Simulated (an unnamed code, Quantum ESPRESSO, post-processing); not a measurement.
# Screening and band shifts of Hf2NF2 MXene, 1 layer, part 2 of 2

How does Hf2NF2 MXene, 1 layer respond to a gate-like field without added charge?

Quantum ESPRESSO 7.5; plane-wave DFT, PBE, GBRV ultrasoft pseudopotentials; geometry and cross-check by the unnamed code with PAW datasets.

So far. Step 13 (Bands along a path: field 0.4 V/Å): Upper empty bands that drop with the field can be states of the vacuum, held by the sawtooth; they depend on the cell's width. Step 14 (Density by pp.x): The density integrates to 43.000 electrons, as the 43 of the input ask.

## (16) Charge moved by a field of 0.2 V/Å

This step gave:

- largest charge moved across a plane: 0.001148 e/Å²
- dipole step: -1.079 eV

The planar mean oscillates, so the rows of the table below give means over windows of 0.5 Å about each position, cut where the curve ends. Its maxima inside the range that stand out by 2 % of the span (Å: e/Å³): 7.79: 6.1e-4, 8.47: 4.8e-4, 9.60: 2.7e-4, 12.65: -1.5e-4, 13.44: -2.7e-4. Its minima: 8.24: 2.7e-4, 9.15: 1.4e-4, 12.08: -2.9e-4, 13.21: -4.8e-4, 13.89: -6.2e-4.

The planar mean by z; means over each step:

z (Å), planar mean (e/Å³) and a bar from the least value:
```
      0.0    0.00000 ################
      0.5    0.00000 ################
      1.0    0.00000 ################
      1.5    0.00000 ################
      2.0    0.00000 ################
      2.5    0.00000 ################
      3.0    0.00000 ################
      3.5    0.00000 ################
      4.0    0.00000 ################
      4.5    0.00000 ################
      5.0    0.00001 ################
      5.5    0.00001 ################
      6.0    0.00003 #################
      6.5    0.00008 ##################
      7.0    0.00021 ######################
      7.5    0.00048 ##############################
      8.0    0.00044 #############################
      8.5    0.00038 ###########################
      9.0    0.00017 #####################
      9.5    0.00022 #######################
     10.0    0.00015 ####################
     10.5    0.00009 ###################
     11.0   -0.00004 ###############
     11.5   -0.00012 #############
     12.0   -0.00026 #########
     12.5   -0.00017 ###########
     13.0   -0.00032 #######
     13.5   -0.00037 #####
     14.0   -0.00056 
     14.5   -0.00029 ########
     15.0   -0.00010 #############
     15.5   -0.00003 ###############
     16.0   -0.00001 ################
     16.5    0.00000 ################
     17.0    0.00000 ################
     17.5    0.00000 ################
     18.0    0.00000 ################
     18.5    0.00000 ################
     19.0    0.00000 ################
     19.5    0.00000 ################
     20.0    0.00000 ################
```

Table of running integral, electrons below z by z:

z (Å), running integral, electrons below z (e/Å²) and a bar:
```
      0.5    0.00000 
      1.0    0.00000 
      1.5    0.00000 
      2.0    0.00000 
      2.5    0.00000 
      3.0    0.00000 
      3.5    0.00000 
      4.0    0.00000 
      4.5    0.00001 
      5.0    0.00001 
      5.5    0.00001 
      6.0    0.00003 #
      6.5    0.00005 #
      7.0    0.00012 ###
      7.5    0.00031 ########
      8.0    0.00058 ###############
      8.5    0.00077 ####################
      9.0    0.00089 #######################
      9.5    0.00098 ##########################
     10.0    0.00108 ############################
     10.5    0.00113 ##############################
     11.0    0.00114 ##############################
     11.5    0.00109 #############################
     12.0    0.00099 ##########################
     12.5    0.00088 #######################
     13.0    0.00077 ####################
     13.5    0.00059 ###############
     14.0    0.00032 ########
     14.5    0.00012 ###
     15.0    0.00004 #
     15.5    0.00001 
     16.0    0.00001 
     16.5    0.00000 
     17.0    0.00000 
     17.5    0.00000 
     18.0    0.00000 
     18.5    0.00000 
     19.0    0.00000
```

## (17) Polarisability from the dipole between 0 and 0.1 V/A

Numbers from this step:

- change of slope in the vacuum: 0.09998 eV/Å
- polarisability a cell: 3.943 Å³
- sheet polarisability 4πα/A: 5.365 Å

Change of the potential energy, second field less first against z:

```tsv
z (Å)	change of the potential energy, second field less first (eV)
0.0	-0.406
0.5	-0.764
1.0	-0.714
1.5	-0.664
2.0	-0.614
2.5	-0.564
3.0	-0.514
3.5	-0.464
4.0	-0.414
4.5	-0.364
5.0	-0.315
5.5	-0.265
6.0	-0.215
6.5	-0.167
7.0	-0.120
7.5	-0.0776
8.0	-0.0462
8.5	-0.0251
9.0	-0.0120
9.5	-0.00315
10.0	7.0e-4
10.5	0.00101
11.0	-5.3e-4
11.5	-0.00112
12.0	0.00112
12.5	0.00867
13.0	0.0203
13.5	0.0389
14.0	0.0662
14.5	0.106
15.0	0.152
15.5	0.200
16.0	0.250
16.5	0.300
17.0	0.350
17.5	0.399
18.0	0.449
18.5	0.499
19.0	0.549
19.5	0.599
20.0	0.649
20.5	0.699
21.0	0.749
21.5	-0.0782
```

## (18) Dipole against field

The dipole along the normal, dipole moment by applied field:

```tsv
applied field (V/Å)	dipole along the normal, dipole moment (e·Å)
0.000	0
0.100	0.0274
0.200	0.0551
0.400	0.116
```

## (19) Cross-check with the unnamed code: field 0.1 V/Å

As a check, the same structure is run in the unnamed code.

Level of this step: plane-wave DFT, PBE, unnamed-code PAW (unnamed code).

Contents of input.yaml:

```yaml
crystal:
  lattice:
    - [3.2656151243, 0.0, 0.0]
    - [-1.6328075621, 2.8281056566, 0.0]
    - [0.0, 0.0, 21.6840795576]
  atoms:
    - { symbol: F, position: [0.3333333333, 0.6666666667, 0.3853464538] }
    - { symbol: Hf, position: [0.6666666667, 0.3333333333, 0.4472404079] }
    - { symbol: "N", position: [0.0, 0.0, 0.4999999981] }
    - { symbol: Hf, position: [0.3333333333, 0.6666666667, 0.5527595892] }
    - { symbol: F, position: [0.6666666667, 0.3333333333, 0.6146535509] }
kpoints:
  mp_grid: { grid: [12, 12, 1] }
hamiltonian:
  xc: pbe
scf:
  occupations: { method: fermi_dirac, width: 0.054 }
  convergence: { dr2_threshold: 1.0e-09 }
efield:
  axis: 3
  dipole_correction: true
  ramp_position: 0.97
  ramp_width: 0.04
  amplitude: 0.1
output:
  write_potential: true
  write_density: true
  volumetric_format: npy
```

Run with:

```bash
$ dft run input.yaml --threads 4 --pin off --max-ram 8192MiB --backend cpu --events-out ev --progress --plain --runs-dir out
```

Wall time 6.1 s (4 threads of Arm Neoverse V2, shared host); peak memory 0.56 GiB.

This step gave:

- free energy: -33449.2452 eV
- energy at zero smearing: -33449.2365 eV
- smearing term TS: 0.01751 eV
- Fermi energy: 3.627 eV
- dipole along the normal: 0.02716 e·Å

At 0.1 V/Å the unnamed code's dipole is 0.0272 e Å against 0.0274 from pw.x.

## (20) Cross-check with the unnamed code: field -0.1 V/Å

input.yaml, as its differences from the input of step 19:

```diff
@@ -23,3 +23,3 @@
   ramp_width: 0.04
-  amplitude: 0.1
+  amplitude: -0.1
 output:
```

The job ended after 6.1 s (4 threads; peak memory 0.56 GiB).

Numbers from this step:

- Fermi energy: 3.594 eV
- dipole along the normal: -0.02716 e·Å

## (21) Dipole against field, the unnamed code

The dipole along the normal, dipole moment by applied field:

```tsv
applied field (V/Å)	dipole along the normal, dipole moment (e·Å)
-0.1000	-0.0272
0.0000	8.2e-7
0.1000	0.0272
```

## (22) SCF with pw.x, with ecutwfc = 20 and ecutrho = 100

A sensitivity test on the input.

Level of this step: plane-wave DFT, PBE, GBRV ultrasoft pseudopotentials (Quantum ESPRESSO 7.5).

Contents of f1.w0.in:

```
&control
  prefix = 'f1.w0'
  outdir = './out'
  pseudo_dir = './pseudo'
  calculation = 'scf'
  tprnfor = .true.
  tefield = .true.
  dipfield = .true.
/
&system
  ibrav = 0
  nat = 5
  ntyp = 3
  ecutwfc = 20
  ecutrho = 100
  occupations = 'smearing'
  smearing = 'fd'
  degauss = 0.004
  edir = 3
  emaxpos = 0.97
  eopreg = 0.04
  eamp = 0.00194469
/
&electrons
  conv_thr = 1e-09
  mixing_beta = 0.4
  electron_maxstep = 120
  mixing_mode = 'plain'
/
ATOMIC_SPECIES
  F   18.9984  f_pbe_v1.4.uspp.F.UPF
  Hf  178.4900  hf_pbe_v1.uspp.F.UPF
  N   14.0070  n_pbe_v1.2.uspp.F.UPF
CELL_PARAMETERS angstrom
  3.26561512428748 0.00000000000000 0.00000000000000
  -1.63280756214374 2.82810565661563 0.00000000000000
  0.00000000000000 0.00000000000000 21.68407955760000
ATOMIC_POSITIONS crystal
  F   0.333333333333 0.666666666667 0.385346453819
  Hf  0.666666666667 0.333333333333 0.447240407923
  N   -0.000000000000 0.000000000000 0.499999998135
  Hf  0.333333333333 0.666666666667 0.552759589200
  F   0.666666666667 0.333333333333 0.614653550923
K_POINTS automatic
  12 12 1 0 0 0
```

Run with:

```bash
$ OMP_NUM_THREADS=1 mpirun -n 4 pw.x -nk 4 -in f1.w0.in > f1.w0.out
```

The changed values were drawn from a wide range, not chosen for quality; the comparison shows what they did here together.

Beside the run it was changed from:

```tsv
quantity	this run	unchanged run	difference
dipole along the normal (e·Å)	0.02888	0.02738	0.0015
free energy (eV)	-5918.158	-5929.854	12
SCF iterations	20	11
```

The free energy moves by +2.3e+03 meV an atom.

This run starts from superposed atoms, the unchanged one from a saved density, so their iteration counts don't compare.

The physical values in this table move by up to 5.5 %.

## (23) SCF with pw.x, with LDIPOL = 400

One more run, with a changed input.

Contents of f1.bad.in:

```
&control
  prefix = 'f1.bad'
  outdir = './out'
  pseudo_dir = './pseudo'
  calculation = 'scf'
  tprnfor = .true.
  tefield = .true.
  dipfield = .true.
/
&system
  ibrav = 0
  nat = 5
  ntyp = 3
  ecutwfc = 40
  ecutrho = 200
  occupations = 'smearing'
  smearing = 'fd'
  degauss = 0.004
  edir = 3
  emaxpos = 0.97
  eopreg = 0.04
  eamp = 0.00194469
  LDIPOL = 400
/
&electrons
  conv_thr = 1e-09
  mixing_beta = 0.4
  electron_maxstep = 75
  mixing_mode = 'plain'
/
ATOMIC_SPECIES
  F   18.9984  f_pbe_v1.4.uspp.F.UPF
  Hf  178.4900  hf_pbe_v1.uspp.F.UPF
  N   14.0070  n_pbe_v1.2.uspp.F.UPF
CELL_PARAMETERS angstrom
  3.26561512428748 0.00000000000000 0.00000000000000
  -1.63280756214374 2.82810565661563 0.00000000000000
  0.00000000000000 0.00000000000000 21.68407955760000
ATOMIC_POSITIONS crystal
  F   0.333333333333 0.666666666667 0.385346453819
  Hf  0.666666666667 0.333333333333 0.447240407923
  N   -0.000000000000 0.000000000000 0.499999998135
  Hf  0.333333333333 0.666666666667 0.552759589200
  F   0.666666666667 0.333333333333 0.614653550923
K_POINTS automatic
  12 12 1 0 0 0
```

Run with:

```bash
$ OMP_NUM_THREADS=1 mpirun -n 4 pw.x -nk 4 -in f1.bad.in > f1.bad.out
```

The input was rejected at the start.

The program's message: “Error in routine  read_namelists (1): bad line in namelist &system: "  LDIPOL = 400" (error could be in the previous line)”

The change that led to it: system.LDIPOL = 400.

The message: “read_namelists (1): bad line in namelist &system: " LDIPOL = 400" (error could be in the previous line)”. The key belongs to another program and has no place in any namelist here; the line has to go.

## (24) A check by hand

α = Δp/E = (0.02738 − (0.00000)) e Å / 0.1 V/Å = 0.2738 e Å²/V; times e/(4πε₀) = 14.40 V Å this is 3.942 Å³. With A = 9.236 Å², 4πα/A = 5.364 Å.

## (25) Summary of results

```yaml
polarisability_along_the_normal_a_cell: 3.94 Å³
sheet_polarisability_4pi_alpha_a: 5.36 Å
dipole_without_a_field: 0 e·Å
```

What this shows: The sheet answers a field with a polarisability of 3.94 Å³ a cell, or 4πα/A = 5.36 Å (PBE, GBRV ultrasoft). The dipole departs from a straight line at the stronger fields, a sign of charge moving between layers or into the vacuum. A perfect conductor 5.36 Å thick would screen alike; the outer atoms lie 4.97 Å apart. At 0.1 V/Å the sheet takes 0.536 eV off the potential drop. Quantum ESPRESSO and the unnamed code give 3.943 and 3.911 Å³ for the polarisability (pw.x from 0 and 0.1 V/Å, the unnamed code from ±0.1 V/Å), which agree. The ions stay at their zero-field places, so this is the electrons' response alone. Without a field the sheet has no gap. Spin-orbit coupling is left out; depending on the atoms that carry the levels of interest, it can split and shift them by tenths of an eV to an eV or more. The runs have no spin polarisation although the electron count is odd.

[Logs are printed without paths, hosts, clocks, repeated set-up lines and the standing remarks that a program may print on its own settings, such as how far it seeks lower states.]

[Hosts, paths, dates, database ids (printed as entryN), source tags and the programs' standing remarks are cut or masked in the printed files.]

[Maps of the electrostatic potential energy from the unnamed code leave out the sawtooth potential of an applied field or a dipole correction, so their vacuum need not be flat; planar profiles and work functions include it.]
